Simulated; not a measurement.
# What other settings do to the phonons of MoSeS monolayer, Janus, part 2 of 2

Aim: a phonon run on MoSeS monolayer, Janus at the usual settings, then tests of other inputs against it.

DFT PBEsol, scalar-relativistic, plane waves, PAW; PAW set soft_1.

So far, highest frequency on the path or at a solved wavevector (cm⁻¹): step 3 (the dispersion) 442.

## Step 4: Test: Anderson mixing at beta 1.5

The change under test: Anderson mixing at beta 1.5. Strong mixing can keep the SCF from settling. Against the base run the input also has no typed dielectric and Born tensors, no q mesh and a cap on SCF iterations.

This step: DFT PBEsol, scalar-relativistic, plane waves, PAW.

Contents of input.yaml:

```yaml
crystal:
  lattice:
    - [3.2031080927, 0.0, 0.0]
    - [-1.6015540463, 2.7739729793, 0.0]
    - [0.0, 0.0, 30.4]
  atoms:
    - { symbol: Mo, position: [0.3333333333, 0.6666666667, 0.3297455868] }
    - { symbol: S, position: [0.6666666667, 0.3333333333, 0.3798939077] }
    - { symbol: Se, position: [0.6666666667, 0.3333333333, 0.2739131371] }
  periodic: [true, true, false]
kpoints:
  mp_grid: { grid: [12, 12, 1] }
hamiltonian:
  xc: pbesol
  pseudopotentials: { kind: paw, paw: { folder: soft_1 }, xc_functional: pbe }
scf:
  occupations: { method: fixed }
  max_iter: 50
  mixing: { algorithm: anderson, beta: 1.5, ndim: 1, preconditioner: none }
output:
  eigenvalues: true
phonons:
  method: dfpt
```

Launch:

```
dft run input.yaml --threads 8 --pin off --max-ram 16384MiB --backend cpu --events-out ev --progress --plain --runs-dir out
```

Numbers of over 12 decimals in the logs are rounded to 6 here.

The program printed:

```text
Error: invalid value for `scf.mixing.beta`: must be finite and in (0, 1]; got 1.5
```

Wall time 0.02 s (8 threads of Arm Neoverse V1, shared host); peak memory 0.034 GiB.

The program refused the input before any cycle.

The program's message: “Error: invalid value for `scf.mixing.beta`: must be finite and in (0, 1]; got 1.5”

The fault put into the input: mixing far too strong.

## Step 5: Test: response accuracy low

The change under test: response accuracy low. The key sets when the response loops end. Against the base run the input also has a 2×2×1 q mesh and its own field response in place of the typed tensors.

This step: DFT PBEsol, scalar-relativistic, plane waves, PAW; PAW set soft_1.

input.yaml, the sections that differ from step 4:

```yaml
scf:
  occupations: { method: fixed }
phonons:
  method: dfpt
  dielectric: true
  qmesh: [2, 2, 1]
  temperatures: { t_max: 1000, t_step: 50 }
  qpath:
    path:
      - [0.0, 0.0, 0.0]
      - [0.5, 0.0, 0.0]
      - [0.33333333, 0.33333333, 0.0]
      - [0.0, 0.0, 0.0]
    npoints: 10
  isolated: true
  response_accuracy: low
# crystal, kpoints, hamiltonian, output: as in step 4
```

The program printed:

```text
[...]
Crystal: 3 atoms, lattice volume = 270.114 Å³
Basis set: ecut = 420 eV, 5333 PW (Γ), exchange–correlation on 48×48×432 points (8 copies of the dense FFT grid, shifted against one another)
Bands: 22, of which v1, the nominal top of the filled ones, is band 18 counted from 1 (17 counted from 0)
Symmetry: 6 space group operations
k-points: 43 of 144 (irreducible under 2 space group operations, time reversal used)
[...]
SCF iter   1: F=—  HF=-11210.337870 eV  |F-HF|=—  |Δ(HF+E_count)|=         —  Δρ=3.56e-2  dr2=5.09e0  ethr=3.10e-3  ⟨swp⟩=7.3  Hψ=5463  notcnv=0  defer=69
[...]
SCF iter  13: F=-11209.085000 eV  HF=-11209.085000 eV  |F-HF|=8.59e-10  |Δ(HF+E_count)|=  8.40e-10  Δρ=1.23e-7  dr2=4.87e-11  ethr=1.00e-12  ⟨swp⟩=19.5  Hψ=10559  notcnv=0
SCF 1 converged in 13 iterations: F = -11209.085000 eV  dr2 = 4.87e-11
[...]
Bands: 19, of which v1, the nominal top of the filled ones, is band 18 counted from 1 (17 counted from 0)
k-points: 42 of 144 (irreducible under 2 space group operations, time reversal used)
[...]
Eigensolver: Dense (42 Hₖ)
SCF iter   1: F=—  HF=-11209.077035 eV  |F-HF|=—  |Δ(HF+E_count)|=         —  Δρ=8.24e-5  dr2=3.89e-6  ethr=1.00e-1
[...]
SCF iter   4: F=-11209.077037 eV  HF=-11209.077037 eV  |F-HF|=7.07e-8  |Δ(HF+E_count)|=   1.34e-7  Δρ=2.81e-6  dr2=8.80e-8  ethr=3.19e-9
SCF 1 converged in 4 iterations: F = -11209.077037 eV  dr2 = 8.80e-8
[...]
SCF converged after 13 iterations
Free energy (F): -11209.085000 eV
[...]
Internal energy: -11209.085000 eV  (E = F + TS)
E sigma→0 (E₀):  -11209.085000 eV
Fermi energy:    -5.682106 eV
[...]
--- Band table (eV; the first three rows and the last of 43) ---
  k-point 0: bands = [... 14 lower, -7.6710, -6.8370, -6.8370, -5.7537, -2.7259, -2.7259, -2.3634, -2.3634]
  k-point 1: bands = [... 14 lower, -7.8790, -6.9794, -6.7582, -5.7783, -2.9218, -2.7844, -2.6290, -2.4370]
  k-point 2: bands = [... 14 lower, -7.9093, -7.2193, -6.8087, -5.9646, -3.4825, -3.0086, -2.8858, -2.1378]
  k-point 42: bands = [... 14 lower, -8.9255, -8.5902, -7.3184, -6.1172, -3.6222, -2.9376, -2.6459, -1.1525]
[...]
ASR residual: 1.763e-4 → 0.000e0 eV/Å²; symmetrization residual: 7.819e-5 eV/Å²
  ASR residual per site (eV/Å²): 1.66e-4 1.76e-4 4.45e-5
  Γ frequencies (cm⁻¹): 0.00 0.00 0.00 207.01 207.01 291.04 354.79 354.79 442.09
  ε∞ (high-frequency dielectric tensor):
        4.045397    -0.000000     0.000000
        0.000000     4.045397    -0.000000
        0.000000    -0.000000     1.175621
[...]
7.367288    -0.000000     0.000000
        0.000000     7.367288    -0.000000
        0.000000    -0.000000     0.424855
[...]
Born effective charges Z* (e; rows j = field, columns β = displacement):
    site 0:
        -1.52358   -0.00000    0.00000
        -0.00000   -1.52358   -0.00000
         0.00000   -0.00000   -0.08906
    site 1:
         0.50162    0.00000   -0.00000
         0.00000    0.50162    0.00000
        -0.00000    0.00000    0.03910
    site 2:
         1.02196    0.00000    0.00000
         0.00000    1.02196   -0.00000
         0.00000   -0.00000    0.04996
  Z* charge neutrality: 1.263e-3 e pre-enforcement
  solved inside a basis spanned on kpoints, on 12×12×1 k-points, its susceptibility summed on 16×16×1: ε∞ is read to err by 1.6e-2, Z* by 1.7e-2 e (field_mesh: kpoints solves on kpoints); Z* is corrected for what the basis lacks
  optical modes at Γ without the LO–TO term, one row a degenerate level:
      ω (cm⁻¹)  modes    IR ((D/Å)²/amu)
        207.01      2             0.4714
        291.04      1             0.0007
        354.79      2             1.6172
        442.09      1             0.0031
--- Phonons (arbitrary-q DFPT): 2 irreducible q on the 2×2×1 mesh ---
[...]
interpolated dispersion: 31 rows × 9 modes
[...]
```

The job ended after 1.7 min (8 threads; peak memory 1.7 GiB).

This step gave:

- sum-rule residual before enforcement: 1.76e-4 eV/Å²
- miss of the charge sum rule: 0.001263 e
- estimated error of the dielectric tensor: 0.01576
- estimated error of the Born charges: 0.01715 e
- largest Born charge (third of the trace): -1.045 e
- lowest mode on the q mesh (acoustic modes at Γ apart): 124.6 cm⁻¹

Frequencies (cm⁻¹) solved at each irreducible wavevector; negative means imaginary. Frequencies by wavevector, by row:

```
q in reciprocal lattice units  star  mode 1  mode 2  mode 3  mode 4  mode 5  mode 6  mode 7  mode 8  mode 9
                        0 0 0     1       0       0       0     207     207     291   354.8   354.8   442.1
                     0 -0.5 0     3   124.6   146.8   183.2   232.3   246.4   281.2   342.2   354.1   381.7
```

Without the LO-TO term. Patterns of degenerate modes are one choice out of their space. Modes at Γ, with each element's share of the kinetic energy:

```
mode  frequency (cm⁻¹)  symmetry  Mo %  S %  Se %
   1               0.0  acoustic    46   15    38
   2               0.0  acoustic    46   15    38
   3               0.0  acoustic    46   15    38
   4             207.0         E    15   27    58
   5             207.0         E    15   27    58
   6             291.0        A1    20   20    60
   7             354.8         E    39   57     4
   8             354.8         E    39   57     4
   9             442.1        A1    34   65     2
```

With response accuracy low the modes at Γ move by less than 0.1 cm⁻¹.

## Step 6: Test: a typed displacement of 0.08 Å

The change under test: a typed displacement of 0.08 Å. A short step drowns in force noise and a long one picks up anharmonic terms. Against the base run the input also has finite displacements, to which this key belongs, in place of linear response, in a 2×2×1 supercell and no typed dielectric and Born tensors.

Edit input.yaml of step 5 so:

```diff
@@ -20,5 +20,4 @@
 phonons:
-  method: dfpt
-  dielectric: true
-  qmesh: [2, 2, 1]
+  method: fd
+  supercell: [2, 2, 1]
   temperatures: { t_max: 1000, t_step: 50 }
@@ -31,3 +30,2 @@
     npoints: 10
-  isolated: true
-  response_accuracy: low
+  amplitude: 0.08
```

The program printed:

```text
[...]
Crystal: 12 atoms, lattice volume = 1080.457 Å³
Basis set: ecut = 420 eV, 21161 PW (Γ), exchange–correlation on 90×90×432 points (8 copies of the dense FFT grid, shifted against one another)
Bands: 87, of which v1, the nominal top of the filled ones, is band 72 counted from 1 (71 counted from 0)
Symmetry: 24 space group operations
k-points: 7 of 36 (time reversal used)
[...]
SCF iter   1: F=—  HF=-44836.340000 eV  |F-HF|=—  |Δ(HF+E_count)|=         —  Δρ=1.47e-7  dr2=4.22e-10  ethr=6.94e-12  ⟨swp⟩=3.0  Hψ=1346  notcnv=0
[...]
SCF iter   2: F=-44836.340000 eV  HF=-44836.340000 eV  |F-HF|=5.38e-10  |Δ(HF+E_count)|=  3.20e-10  Δρ=1.19e-7  dr2=7.50e-10  ethr=1.00e-12  ⟨swp⟩=7.0  Hψ=2448  notcnv=0
SCF 1 converged in 2 iterations: F = -44836.340000 eV  dr2 = 7.50e-10
[...]
Symmetry: 2 space group operations
k-points: 13 of 36 (time reversal used)
iter 1 solved again at ethr=1.56e-5 eV; its pass at ethr=3.10e-3 eV (dr2=2.24e-2 eV) is discarded
[...]
SCF iter  15: F=-44836.261216 eV  HF=-44836.261216 eV  |F-HF|=3.13e-10  |Δ(HF+E_count)|=  2.55e-10  Δρ=4.49e-8  dr2=7.06e-11  ethr=1.00e-12  ⟨swp⟩=6.7  Hψ=4799  notcnv=0
SCF 2 converged in 15 iterations: F = -44836.261216 eV  dr2 = 7.06e-11
[...]
SCF iter  13: F=-44836.262718 eV  HF=-44836.262718 eV  |F-HF|=8.00e-11  |Δ(HF+E_count)|=  5.31e-10  Δρ=3.95e-8  dr2=4.34e-11  ethr=1.00e-12  ⟨swp⟩=6.8  Hψ=4615  notcnv=0
SCF 3 converged in 13 iterations: F = -44836.262718 eV  dr2 = 4.34e-11
[...]
SCF iter  15: F=-44836.299615 eV  HF=-44836.299615 eV  |F-HF|=8.00e-11  |Δ(HF+E_count)|=   1.22e-9  Δρ=3.93e-8  dr2=2.06e-11  ethr=1.00e-12  ⟨swp⟩=6.0  Hψ=4435  notcnv=0
SCF 4 converged in 15 iterations: F = -44836.299615 eV  dr2 = 2.06e-11
[...]
SCF iter  12: F=-44836.303595 eV  HF=-44836.303595 eV  |F-HF|=6.04e-10  |Δ(HF+E_count)|=  7.64e-10  Δρ=4.84e-8  dr2=6.46e-11  ethr=1.00e-12  ⟨swp⟩=7.2  Hψ=4579  notcnv=0
SCF 5 converged in 12 iterations: F = -44836.303595 eV  dr2 = 6.46e-11
[...]
SCF iter  14: F=-44836.303724 eV  HF=-44836.303724 eV  |F-HF|=8.73e-11  |Δ(HF+E_count)|=  7.93e-10  Δρ=6.74e-8  dr2=5.74e-11  ethr=1.00e-12  ⟨swp⟩=5.8  Hψ=5567  notcnv=0
SCF 6 converged in 14 iterations: F = -44836.303724 eV  dr2 = 5.74e-11
[...]
SCF iter  11: F=-44836.297068 eV  HF=-44836.297068 eV  |F-HF|=2.62e-10  |Δ(HF+E_count)|=  6.98e-10  Δρ=5.69e-8  dr2=3.42e-11  ethr=1.00e-12  ⟨swp⟩=7.9  Hψ=5435  notcnv=0
SCF 7 converged in 11 iterations: F = -44836.297068 eV  dr2 = 3.42e-11
[...]
the harmonic batch is solved at displacements of 0.04 Å and a dr2 threshold of 1.0e-9 eV too, to whose constants those of the typed 0.08 Å and 1.0e-9 eV are held (scf.occupations.method, Limitations)
SCF iter   1: F=—  HF=-44836.340000 eV  |F-HF|=—  |Δ(HF+E_count)|=         —  Δρ=1.47e-7  dr2=4.22e-10  ethr=6.94e-12  ⟨swp⟩=3.0  Hψ=1346  notcnv=0
SCF iter   2: F=-44836.340000 eV  HF=-44836.340000 eV  |F-HF|=5.38e-10  |Δ(HF+E_count)|=  3.20e-10  Δρ=1.19e-7  dr2=7.50e-10  ethr=1.00e-12  ⟨swp⟩=7.0  Hψ=2448  notcnv=0
SCF 8 converged in 2 iterations: F = -44836.340000 eV  dr2 = 7.50e-10
[...]
SCF iter  14: F=-44836.320429 eV  HF=-44836.320429 eV  |F-HF|=3.13e-10  |Δ(HF+E_count)|=  2.47e-10  Δρ=3.31e-8  dr2=9.22e-11  ethr=1.00e-12  ⟨swp⟩=6.8  Hψ=4193  notcnv=0
SCF 9 converged in 14 iterations: F = -44836.320429 eV  dr2 = 9.22e-11
[...]
SCF iter  14: F=-44836.320614 eV  HF=-44836.320614 eV  |F-HF|=1.46e-10  |Δ(HF+E_count)|=  6.18e-10  Δρ=3.33e-8  dr2=3.79e-11  ethr=1.00e-12  ⟨swp⟩=5.5  Hψ=4778  notcnv=0
SCF 10 converged in 14 iterations: F = -44836.320614 eV  dr2 = 3.79e-11
[...]
SCF iter  13: F=-44836.330155 eV  HF=-44836.330155 eV  |F-HF|=2.68e-9  |Δ(HF+E_count)|=   2.05e-9  Δρ=9.85e-8  dr2=9.34e-11  ethr=1.00e-12  ⟨swp⟩=5.9  Hψ=5705  notcnv=0
SCF 11 converged in 13 iterations: F = -44836.330155 eV  dr2 = 9.34e-11
[...]
SCF iter  13: F=-44836.330657 eV  HF=-44836.330657 eV  |F-HF|=1.98e-9  |Δ(HF+E_count)|=   1.44e-9  Δρ=9.29e-8  dr2=9.54e-11  ethr=1.00e-12  ⟨swp⟩=5.9  Hψ=5730  notcnv=0
SCF 12 converged in 13 iterations: F = -44836.330657 eV  dr2 = 9.54e-11
[...]
SCF iter  13: F=-44836.330560 eV  HF=-44836.330560 eV  |F-HF|=5.82e-11  |Δ(HF+E_count)|=  5.97e-10  Δρ=6.70e-8  dr2=8.53e-11  ethr=1.00e-12  ⟨swp⟩=7.0  Hψ=4746  notcnv=0
SCF 13 converged in 13 iterations: F = -44836.330560 eV  dr2 = 8.53e-11
[...]
SCF iter  13: F=-44836.329725 eV  HF=-44836.329725 eV  |F-HF|=5.53e-10  |Δ(HF+E_count)|=   1.32e-9  Δρ=7.49e-8  dr2=7.84e-11  ethr=1.00e-12  ⟨swp⟩=7.5  Hψ=5199  notcnv=0
SCF 14 converged in 13 iterations: F = -44836.329725 eV  dr2 = 7.84e-11
WARN: the harmonic batch is taken at displacements of 0.04 Å and a dr2 threshold of 1.0e-9 eV from here on, in place of the typed 0.08 Å and 1.0e-9 eV, a step that its levels, its solves or its constants may not bear out (scf.occupations.method, Limitations); of what is allowed (1 % of a squared frequency or a pattern's product, and what the solves leave) the two part by 0.89
SCF converged after 2 iterations
Free energy (F): -44836.340000 eV
[...]
Internal energy: -44836.340000 eV  (E = F + TS)
E sigma→0 (E₀):  -44836.340000 eV
Fermi energy:    -5.682098 eV
[...]
--- Forces (eV/Å), atoms counted from 1 ---
  atom   1  Mo     0.00000000    -0.00000000    -0.00002505
  atom   2  S      0.00000000    -0.00000000     0.00014041
  atom   3  Se     0.00000000    -0.00000000    -0.00011708
  atom   4  Mo     0.00000000    -0.00000000    -0.00002505
  atom   5  S      0.00000000    -0.00000000     0.00014041
  atom   6  Se     0.00000000    -0.00000000    -0.00011708
  atom   7  Mo     0.00000000    -0.00000000    -0.00002505
  atom   8  S      0.00000000    -0.00000000     0.00014041
  atom   9  Se     0.00000000    -0.00000000    -0.00011708
  atom  10  Mo     0.00000000    -0.00000000    -0.00002505
  atom  11  S      0.00000000    -0.00000000     0.00014041
  atom  12  Se     0.00000000    -0.00000000    -0.00011708
  max |Σ_I F_I| component: 6.86e-6 eV/Å
--- Band table (eV; the first three rows and the last of 7) ---
  k-point 0: bands = [... 68 lower, -6.3268, -6.3268, -6.3268, -5.7536, -3.4427, -3.4427, -3.4427, -3.0392, ... 11 higher]
  k-point 1: bands = [... 68 lower, -6.4360, -6.0693, -6.0693, -5.7783, -3.4626, -3.4545, -3.4545, -3.2296, ... 11 higher]
  k-point 2: bands = [... 68 lower, -6.6306, -6.0773, -6.0773, -5.9645, -3.5551, -3.5551, -3.5461, -3.4825, ... 11 higher]
  k-point 6: bands = [... 68 lower, -6.2717, -6.2717, -6.2717, -5.6821, -3.9806, -3.9316, -3.9316, -3.9316, ... 11 higher]
  ° read free of the cell's end (the report's vacuum.weakly_bound_levels)
--- Phonons: 6 displaced members + reference (amplitude 0.04 Å, Σ member SCF iterations 80) ---
  symmetry images taken by strict's conditions (phonons.symmetry_images: auto; settled by no image being taken that strict refuses)
  ASR residual: 8.016e-3 → 0.000e0 eV/Å²; symmetrization residual: 3.738e-3 eV/Å²
  largest component of a force at the reference: 1.4e-4 eV/Å
  ASR residual per site (eV/Å²): 8.02e-3 6.06e-3 3.32e-3
  Γ frequencies (cm⁻¹): 0.00 0.00 0.00 207.00 207.00 291.19 355.21 355.21 442.51
[...]
```

It took 4.4 min on 8 threads; peak memory 3.8 GiB.

Numbers from this step:

```
atoms in the supercell                                  : 12
sum-rule residual before enforcement                    : 0.008016 eV/Å²
highest frequency on the path or at a solved wavevector : 442.5 cm⁻¹
mean frequency                                          : 247.4 cm⁻¹
highest optical mode at the zone centre (no LO-TO term) : 442.5 cm⁻¹
lowest optical zone-centre mode                         : 207 cm⁻¹
```

Without the LO-TO term. Patterns of degenerate modes are one choice out of their space. The modes at Γ (shares of kinetic energy by element, %):

```
mode  frequency (cm⁻¹)  symmetry  Mo %  S %  Se %
   1               0.0  acoustic    46   15    38
   2               0.0  acoustic    46   15    38
   3               0.0  acoustic    46   15    38
   4             207.0         E    15   27    58
   5             207.0         E    15   27    58
   6             291.2        A1    20   20    60
   7             355.2         E    39   57     4
   8             355.2         E    39   57     4
   9             442.5        A1    34   65     2
```

With finite displacements and a typed displacement of 0.08 Å in place of linear response, the modes at Γ move by up to 0.4 cm⁻¹. The program judged the typed step too long and went on with 0.04 Å, as its log says.

## Step 7: Outcome

```yaml
highest_optical_mode_at_the_zone_centre_no_lo_to_term_base: 442 cm⁻¹
lowest_optical_zone_centre_mode_base: 207 cm⁻¹
highest_optical_mode_at_the_zone_centre_no_lo_to_term_response_accuracy_low: 442 cm⁻¹
lowest_optical_zone_centre_mode_response_accuracy_low: 207 cm⁻¹
highest_optical_mode_at_the_zone_centre_no_lo_to_term_a_typed_displacement_of_0p08_a: 443 cm⁻¹
lowest_optical_zone_centre_mode_a_typed_displacement_of_0p08_a: 207 cm⁻¹
```

What this shows: With Anderson mixing at beta 1.5 the run was refused at the start: mixing far too strong. With response accuracy low the modes at Γ move by less than 0.1 cm⁻¹. With finite displacements and a typed displacement of 0.08 Å in place of linear response, the modes at Γ move by up to 0.4 cm⁻¹. The program judged the typed step too long and went on with 0.04 Å, as its log says. In a sheet or slab the interpolated bending branch near Γ is rough, since the rotational sum rule isn't imposed. Dielectric tensors refer to the cell with its vacuum. The program warns that the interpolation holds no quadrupole term, so branches close to Γ can be off in this crystal. The PAW files were made for PBE and serve the other functionals too. The starting cell was built on a prototype and not taken from a measurement. These are harmonic frequencies at zero temperature: anharmonic shifts, linewidths and thermal expansion are left out.

[Logs are printed without paths, hosts, clocks, repeated set-up lines and the standing remarks that a program may print on its own settings, such as how far it seeks lower states.]

[Hosts, paths, dates, database ids (printed as entryN), source tags and the programs' standing remarks are cut or masked in the printed files.]
